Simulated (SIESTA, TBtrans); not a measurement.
# Transport through 21 atomic layers of GaAs(001), As-terminated, between Pd(100) leads (relaxed at zero bias, lead layers held)

Aim: how much does the transmission of 21 atomic layers of GaAs(001), As-terminated, between Pd(100) leads (relaxed at zero bias, lead layers held) hang on the level of theory, and what does each level cost? The current runs along the third cell vector; the first and last atoms are layers of the leads.

Calculated with SIESTA 5.4.2 and TBtrans 5.4.2; PBE, numerical atomic orbitals (DZP), PseudoDojo norm-conserving files converted to PSML; other levels are named step by step, in the first sound run; inputs show where later runs differ.

In doubt: a PseudoDojo file used here is known to give poor structures and forces, which bears on pressures, cells, forces and phonons.

## 1. The starting structure

The cell holds 47 atoms: 26 Pd, 11 As and 10 Ga. Cell: a = 3.940 Å, b = 3.940 Å, c = 56.766 Å, α = 90.0°, β = 90.0°, γ = 90.0°. Regions: left electrode layer, 8 atoms (8 Pd); scattering region, 31 atoms (10 Pd, 11 As and 10 Ga); right electrode layer, 8 atoms (8 Pd). The structure's axis is c.

## 2. Relaxation with the leads held

The cell was put together by a script, and a conductance hangs on how the channel binds, so the channel relaxes first, in a cell of fixed length. The input lists the atoms that are held; the electrode layers are among them, since they must match the electrode run.

RELAX.fdf

```
SystemLabel RELAX
NumberOfAtoms 47
NumberOfSpecies 3
%block ChemicalSpeciesLabel
  1 46 Pd
  2 33 As
  3 31 Ga
%endblock ChemicalSpeciesLabel
LatticeConstant 1.0 Ang
%block LatticeVectors
  3.940000 0.000000 0.000000
  0.000000 3.940000 0.000000
  0.000000 0.000000 56.765738
%endblock LatticeVectors
AtomicCoordinatesFormat Ang
%block AtomicCoordinatesAndAtomicSpecies
  0.000000 0.000000 0.985000 1
  1.970000 1.970000 0.985000 1
  1.970000 0.000000 2.955000 1
  0.000000 1.970000 2.955000 1
  0.000000 0.000000 4.925000 1
  1.970000 1.970000 4.925000 1
  1.970000 0.000000 6.895000 1
  0.000000 1.970000 6.895000 1
  0.000000 0.000000 8.865000 1
  1.970000 1.970000 8.865000 1
  1.970000 0.000000 10.835000 1
  0.000000 1.970000 10.835000 1
  0.000000 0.000000 12.622372 2
  1.970000 0.000000 14.099922 3
  1.970000 1.970000 15.577472 2
  0.000000 1.970000 17.055021 3
  0.000000 0.000000 18.532571 2
  1.970000 0.000000 20.010121 3
  1.970000 1.970000 21.487670 2
  0.000000 1.970000 22.965220 3
  0.000000 0.000000 24.442770 2
  1.970000 0.000000 25.920319 3
  1.970000 1.970000 27.397869 2
  0.000000 1.970000 28.875419 3
  0.000000 0.000000 30.352968 2
  1.970000 0.000000 31.830518 3
  1.970000 1.970000 33.308068 2
  0.000000 1.970000 34.785618 3
  0.000000 0.000000 36.263167 2
  1.970000 0.000000 37.740717 3
  1.970000 1.970000 39.218267 2
  0.000000 1.970000 40.695816 3
  0.000000 0.000000 42.173366 2
  1.970000 0.000000 43.960738 1
  0.000000 1.970000 43.960738 1
  0.000000 0.000000 45.930738 1
  1.970000 1.970000 45.930738 1
  1.970000 0.000000 47.900738 1
  0.000000 1.970000 47.900738 1
  0.000000 0.000000 49.870738 1
  1.970000 1.970000 49.870738 1
  1.970000 0.000000 51.840738 1
  0.000000 1.970000 51.840738 1
  0.000000 0.000000 53.810738 1
  1.970000 1.970000 53.810738 1
  1.970000 0.000000 55.780738 1
  0.000000 1.970000 55.780738 1
%endblock AtomicCoordinatesAndAtomicSpecies
XC.Functional GGA
XC.Authors PBE
PAO.BasisSize DZP
PAO.EnergyShift 0.01 Ry
PAO.SplitNorm 0.15
Mesh.Cutoff 200 Ry
ElectronicTemperature 1200 K
Spin non-polarized
MaxSCFIterations 100
SCF.MustConverge false
SCF.DM.Tolerance 0.001
SCF.H.Tolerance 0.01 eV
SCF.Mixer.Method Pulay
SCF.Mixer.Weight 0.1
SCF.Mixer.History 8
WriteMullikenPop 1
%block kgrid.MonkhorstPack
  3 0 0 0.0
  0 3 0 0.0
  0 0 1 0.0
%endblock kgrid.MonkhorstPack
MD.TypeOfRun Broyden
MD.Steps 14
MD.MaxForceTol 0.1 eV/Ang
MD.MaxDispl 0.15 Ang
Geometry.Must.Converge false
WriteForces true
WriteMDXmol true
%block Geometry.Constraints
  atom [1 -- 8]
  atom [40 -- 47]
%endblock Geometry.Constraints
```

Started as:

```
> OMP_NUM_THREADS=1 mpirun -n 4 siesta RELAX.fdf > relax.out
```

Output:

```text
[set-up: chosen lines alone; mixer, timer, moment and ruler lines and repeats of a warning are left out throughout]
                           *  WELCOME TO SIESTA  *
reinit: Reading from file RELAX.fdf
reinit: System Label: RELAX
Semicore shell(s) with  8 electrons included in the valence for Pd
Semicore shell(s) with 10 electrons included in the valence for As
Semicore shell(s) with 10 electrons included in the valence for Ga
%block PAO.Basis                 # Define Basis set
# WARNING: This information might be incomplete!
Pd                    5                    # Species label, number of l-shells
 n=4   0   1                         # n, l, Nzeta
   2.568
   1.000
 n=5   0   2                         # n, l, Nzeta
   7.504      5.540
   1.000      1.000
 n=4   1   1                         # n, l, Nzeta
   2.914
   1.000
 n=5   1   1                         # n, l, Nzeta
   7.504
   1.000
 n=4   2   2                         # n, l, Nzeta
   4.908      3.224
   1.000      1.000
As                    4                    # Species label, number of l-shells
 n=4   0   2                         # n, l, Nzeta
   4.878      3.442
   1.000      1.000
 n=4   1   2                         # n, l, Nzeta
   6.330      4.543
   1.000      1.000
 n=3   2   1                         # n, l, Nzeta
   2.547
   1.000
 n=4   2   1                         # n, l, Nzeta
   6.330
   1.000
Ga                    4                    # Species label, number of l-shells
 n=4   0   2                         # n, l, Nzeta
   5.761      4.135
   1.000      1.000
 n=4   1   2                         # n, l, Nzeta
   7.969      5.866
   1.000      1.000
 n=3   2   1                         # n, l, Nzeta
   3.094
   1.000
 n=4   2   1                         # n, l, Nzeta
   7.969
   1.000
%endblock PAO.Basis
siesta: System type = bulk
initatomlists: Number of atoms, orbitals, and projectors:     47   872   846
redata: Spin configuration                          = none
redata: Mesh Cutoff                                 =   200.0000 Ry
redata: Max. number of SCF Iter                     =      100
Total number of electrons:   763.000000
siesta: k-grid: Number of k-points = 5
  [ 1 -- 8 ]
  [ 40 -- 47 ]
                        Begin Broyden opt. move =      0
Attempting to read DM from file... Failed...
InitMesh: MESH = 36 x 36 x 486 = 629856
InitMesh: Mesh cutoff (required, used) =   200.000   202.583 Ry
[...]
iscf     Eharris(eV)        E_KS(eV)     FreeEng(eV)     dDmax    Ef(eV) dHmax(eV)
   scf:    1  -145809.171873  -147551.572073  -147552.943332  1.038575 -4.657557243.214075
   scf:    2  4283226.352848  1307026.026864  1307025.341017 86.026578  2.470293**********
   scf:    3  -176230.950507  -146992.471966  -146993.778468 86.087164 -4.066241259.668568
   scf:    4  -147160.086287  -148163.741075  -148165.269034  0.323797 -4.267489105.344572
   scf:    5  -148154.744703  -148322.505815  -148324.114512  0.223884 -4.436450 56.247346
   scf:    6  -148311.845639  -148331.293731  -148332.902129  0.024875 -4.438032 44.169821
   scf:    7  -148360.170251  -148355.267925  -148356.908449  0.056365 -4.458058 31.005232
   scf:    8  -148347.776161  -148355.035452  -148356.688552  0.053239 -4.479636 35.194575
   scf:    9  -148340.918861  -148361.699886  -148363.384699  0.043265 -4.498644 21.655758
   scf:   10  -148358.533215  -148363.805486  -148365.495959  0.030905 -4.513320 15.905923
   scf:   11  -148367.038152  -148366.194116  -148367.879111  0.046276 -4.550923 17.596626
   scf:   12  -148366.469262  -148369.656167  -148371.325132  0.027718 -4.551446 11.180371
[... 109 or more further cycles, with the geometry moves between them ...]
   scf:    8  -148371.727986  -148371.682374  -148373.272266  0.001833 -4.461917  2.819461
   scf:    9  -148371.760365  -148371.799601  -148373.390596  0.003894 -4.463646  0.902715
   scf:   10  -148371.803595  -148371.811351  -148373.402732  0.001247 -4.463385  0.258755
   scf:   11  -148371.813496  -148371.813066  -148373.403748  0.000496 -4.463537  0.051312
   scf:   12  -148371.812767  -148371.812985  -148373.403779  0.000330 -4.463359  0.084989
   scf:   13  -148371.812953  -148371.813012  -148373.403896  0.000210 -4.463334  0.059868
   scf:   14  -148371.812949  -148371.813007  -148373.403972  0.000269 -4.463272  0.013753
   scf:   15  -148371.812817  -148371.812928  -148373.403975  0.000104 -4.463226  0.022137
   scf:   16  -148371.812918  -148371.812939  -148373.403989  0.000138 -4.463219  0.029076
   scf:   17  -148371.812864  -148371.812920  -148373.403993  0.000050 -4.463195  0.023205
   scf:   18  -148371.812893  -148371.812920  -148373.403992  0.000053 -4.463208  0.022773
   scf:   19  -148371.812851  -148371.812890  -148373.404007  0.000123 -4.463172  0.005076
SCF Convergence by DM+H criterion
max |DM_out - DM_in|         :     0.0001230400
max |H_out - H_in|      (eV) :     0.0050762659
SCF cycle converged after 19 iterations
[...]
siesta: E_KS(eV) =          -148371.8129
[...]
Max    0.080019    constrained
[...]
outcoor: Relaxed atomic coordinates (Ang):
[...]
siesta: Final energy (eV):
siesta:  Band Struct. =  -22109.113725
siesta:       Kinetic =   72038.361708
siesta:       Hartree =  458618.773796
siesta:         Edftu =       0.000000
siesta:       Eso     =       0.000000
siesta:    Ext. field =       0.000000
siesta:         Exch. =  -26268.840473
siesta:         Corr. =   -1511.337721
siesta:     Bulk bias =       0.000000
siesta:   Exch.-corr. =  -27780.178194
siesta:  Ion-electron = -990528.790912
siesta:       Ion-ion =  339280.020712
siesta:       Ekinion =       0.000000
siesta: D3 dispersion =       0.000000
siesta:         Total = -148371.812890
siesta:         Fermi =      -4.463172
[...]
WARNING: BASIS_ENTHALPY and BASIS_HARRIS_ENTHALPY files are deprecated. They will be removed in future releases.
[...]
Job completed
Job completed
```

Run time: 14 min. Hardware: 4 MPI ranks of Arm Neoverse V1, shared host; peak memory 1.4 GiB.

The steps of the relaxation:

```tsv
step	energy less that of the first step (eV)
1	0.0000
2	-0.1745
3	-0.4958
4	-0.4864
```

The atoms that moved most (Å):

```tsv
atom	dx	dy	dz	length
As33	0.000	0.000	0.162	0.162
As13	0.000	0.000	-0.161	0.161
Pd12	0.000	0.000	0.103	0.103
Pd34	0.000	0.000	-0.102	0.102
Ga32	0.000	0.000	-0.033	0.033
Ga14	0.000	0.000	0.033	0.033
Pd9	0.000	0.000	0.032	0.032
Pd36	0.000	0.000	-0.030	0.030
```

This step gave:

```
free energy                            : -148373.4040 eV
Fermi energy                           : -4.463 eV
orbitals                               : 872
largest force component on a free atom : 0.08002 eV/Å
geometry steps                         : 5
```

The path lists 4 of the run's 5 geometries; the energy of the last one is missing from the table. From the first geometry to the last the energy changes by -0.521 eV.

## 3. Bulk run of the lead

This step: PBE, numerical atomic orbitals (DZP), PseudoDojo norm-conserving files converted to PSML; periodic bulk run (SIESTA 5.4.2).

System of this step: principal layer of the lead. The cell holds 8 atoms: 8 Pd. Its edges and angles: a = 3.940 Å, b = 3.940 Å, c = 7.880 Å, α = 90.0°, β = 90.0°, γ = 90.0°. The structure's axis is c.

First the electrode alone: a periodic run of one principal layer, saved for the self-energies. Its Fermi level is the reference for all that follows.

ELEC.fdf

```
SystemLabel ELEC
NumberOfAtoms 8
NumberOfSpecies 3
%block ChemicalSpeciesLabel
  1 46 Pd
  2 33 As
  3 31 Ga
%endblock ChemicalSpeciesLabel
LatticeConstant 1.0 Ang
%block LatticeVectors
  3.940000 0.000000 0.000000
  0.000000 3.940000 0.000000
  0.000000 0.000000 7.880000
%endblock LatticeVectors
AtomicCoordinatesFormat Ang
%block AtomicCoordinatesAndAtomicSpecies
  0.000000 0.000000 0.985000 1
  1.970000 1.970000 0.985000 1
  1.970000 0.000000 2.955000 1
  0.000000 1.970000 2.955000 1
  0.000000 0.000000 4.925000 1
  1.970000 1.970000 4.925000 1
  1.970000 0.000000 6.895000 1
  0.000000 1.970000 6.895000 1
%endblock AtomicCoordinatesAndAtomicSpecies
XC.Functional GGA
XC.Authors PBE
PAO.BasisSize DZP
PAO.EnergyShift 0.01 Ry
PAO.SplitNorm 0.15
Mesh.Cutoff 300 Ry
ElectronicTemperature 300 K
Spin non-polarized
MaxSCFIterations 200
SCF.MustConverge true
SCF.DM.Tolerance 0.0001
SCF.H.Tolerance 0.001 eV
SCF.Mixer.Method Pulay
SCF.Mixer.Weight 0.05
SCF.Mixer.History 10
WriteMullikenPop 1
%block kgrid.MonkhorstPack
  6 0 0 0.0
  0 6 0 0.0
  0 0 12 0.0
%endblock kgrid.MonkhorstPack
Diag.ParallelOverK true
TS.HS.Save true
TS.DE.Save true
```

Started as:

```
> OMP_NUM_THREADS=1 mpirun -n 4 siesta ELEC.fdf > periodic.lead.out
```

Output:

```text
[set-up: chosen lines alone; mixer, timer, moment and ruler lines and repeats of a warning are left out throughout]
                           *  WELCOME TO SIESTA  *
reinit: Reading from file ELEC.fdf
reinit: System Label: ELEC
Semicore shell(s) with  8 electrons included in the valence for Pd
Semicore shell(s) with 10 electrons included in the valence for As
Semicore shell(s) with 10 electrons included in the valence for Ga
%block PAO.Basis                 # Define Basis set
# WARNING: This information might be incomplete!
Pd                    5                    # Species label, number of l-shells
 n=4   0   1                         # n, l, Nzeta
   2.568
   1.000
 n=5   0   2                         # n, l, Nzeta
   7.504      5.540
   1.000      1.000
 n=4   1   1                         # n, l, Nzeta
   2.914
   1.000
 n=5   1   1                         # n, l, Nzeta
   7.504
   1.000
 n=4   2   2                         # n, l, Nzeta
   4.908      3.224
   1.000      1.000
As                    4                    # Species label, number of l-shells
 n=4   0   2                         # n, l, Nzeta
   4.878      3.442
   1.000      1.000
 n=4   1   2                         # n, l, Nzeta
   6.330      4.543
   1.000      1.000
 n=3   2   1                         # n, l, Nzeta
   2.547
   1.000
 n=4   2   1                         # n, l, Nzeta
   6.330
   1.000
Ga                    4                    # Species label, number of l-shells
 n=4   0   2                         # n, l, Nzeta
   5.761      4.135
   1.000      1.000
 n=4   1   2                         # n, l, Nzeta
   7.969      5.866
   1.000      1.000
 n=3   2   1                         # n, l, Nzeta
   3.094
   1.000
 n=4   2   1                         # n, l, Nzeta
   7.969
   1.000
%endblock PAO.Basis
siesta: System type = bulk
initatomlists: Number of atoms, orbitals, and projectors:      8   152   144
redata: Spin configuration                          = none
redata: Mesh Cutoff                                 =   300.0000 Ry
redata: Max. number of SCF Iter                     =      200
Total number of electrons:   144.000000
siesta: k-grid: Number of k-points = 240
Attempting to read DM from file... Failed...
InitMesh: MESH = 48 x 48 x 90 = 207360
InitMesh: Mesh cutoff (required, used) =   300.000   360.524 Ry
[...]
iscf     Eharris(eV)        E_KS(eV)     FreeEng(eV)     dDmax    Ef(eV) dHmax(eV)
   scf:    1   -29449.900845   -29485.222995   -29485.285939  0.466732 -4.843075  2.672730
   scf:    2   -29485.963507   -29485.601126   -29485.664172  0.018987 -4.930844  2.334484
   scf:    3   -29487.251231   -29486.800600   -29486.865350  0.127716 -5.539849  0.021585
   scf:    4   -29486.800682   -29486.800643   -29486.865622  0.000883 -5.546172  0.015692
   scf:    5   -29486.800365   -29486.800557   -29486.866053  0.003224 -5.557837  0.002784
   scf:    6   -29486.800521   -29486.800540   -29486.866061  0.000505 -5.558334  0.000918
   scf:    7   -29486.800494   -29486.800517   -29486.866062  0.000290 -5.558858  0.000614
   scf:    8   -29486.800520   -29486.800519   -29486.866062  0.000010 -5.558875  0.000566
SCF Convergence by DM+H criterion
max |DM_out - DM_in|         :     0.0000098122
max |H_out - H_in|      (eV) :     0.0005663596
SCF cycle converged after 8 iterations
[...]
siesta: E_KS(eV) =           -29486.8005
[...]
Max    0.006388    constrained
[...]
siesta: Final energy (eV):
siesta:  Band Struct. =   -4726.728724
siesta:       Kinetic =    9874.351514
siesta:       Hartree =    5747.462813
siesta:         Edftu =       0.000000
siesta:       Eso     =       0.000000
siesta:    Ext. field =       0.000000
siesta:         Exch. =   -4340.815987
siesta:         Corr. =    -261.009015
siesta:     Bulk bias =       0.000000
siesta:   Exch.-corr. =   -4601.825001
siesta:  Ion-electron =  -22291.299445
siesta:       Ion-ion =  -18215.490399
siesta:       Ekinion =       0.000000
siesta: D3 dispersion =       0.000000
siesta:         Total =  -29486.800519
siesta:         Fermi =      -5.558875
[...]
WARNING: BASIS_ENTHALPY and BASIS_HARRIS_ENTHALPY files are deprecated. They will be removed in future releases.
[...]
Mulliken Atomic Populations:
Atom #   charge [q] valence [e]  Species
     1    -0.000000   18.000000  Pd
     2    -0.000000   18.000000  Pd
     3    -0.000000   18.000000  Pd
     4    -0.000000   18.000000  Pd
     5     0.000000   18.000000  Pd
     6     0.000000   18.000000  Pd
     7     0.000000   18.000000  Pd
     8     0.000000   18.000000  Pd
--------------------
 Total     0.000000
[...]
Job completed
Job completed
```

Wall time 22 s (4 MPI ranks); peak memory 0.89 GiB.

This step gave:

```yaml
free_energy: -29486.8661 eV
fermi_energy: -5.559 eV
orbitals: 152
largest_coupling_past_the_next_principal_layer: 0 eV
```

SIESTA lists orbital radii in bohr. The longest on the lead's atoms, 7.50 bohr, is 3.97 Å, so two such orbitals overlap up to 7.94 Å; the nearest atoms of layers two apart are 10.05 Å apart. The projectors of the pseudopotentials let the Hamiltonian reach a little farther than the overlap.

The open system couples each principal layer to its neighbours alone. The stored Hamiltonian has no element past the next layer.

(Part 1 of 3 ends here.)

[Logs are printed without paths, hosts, clocks, repeated set-up lines and the standing remarks that a program may print on its own settings, such as how far it seeks lower states.]

[Hosts, paths, dates, database ids (printed as entryN), source tags and the programs' standing remarks are cut or masked in the printed files.]

[The hand estimate by Mott's formula is printed only where it lies within 25 % of the full integral.]
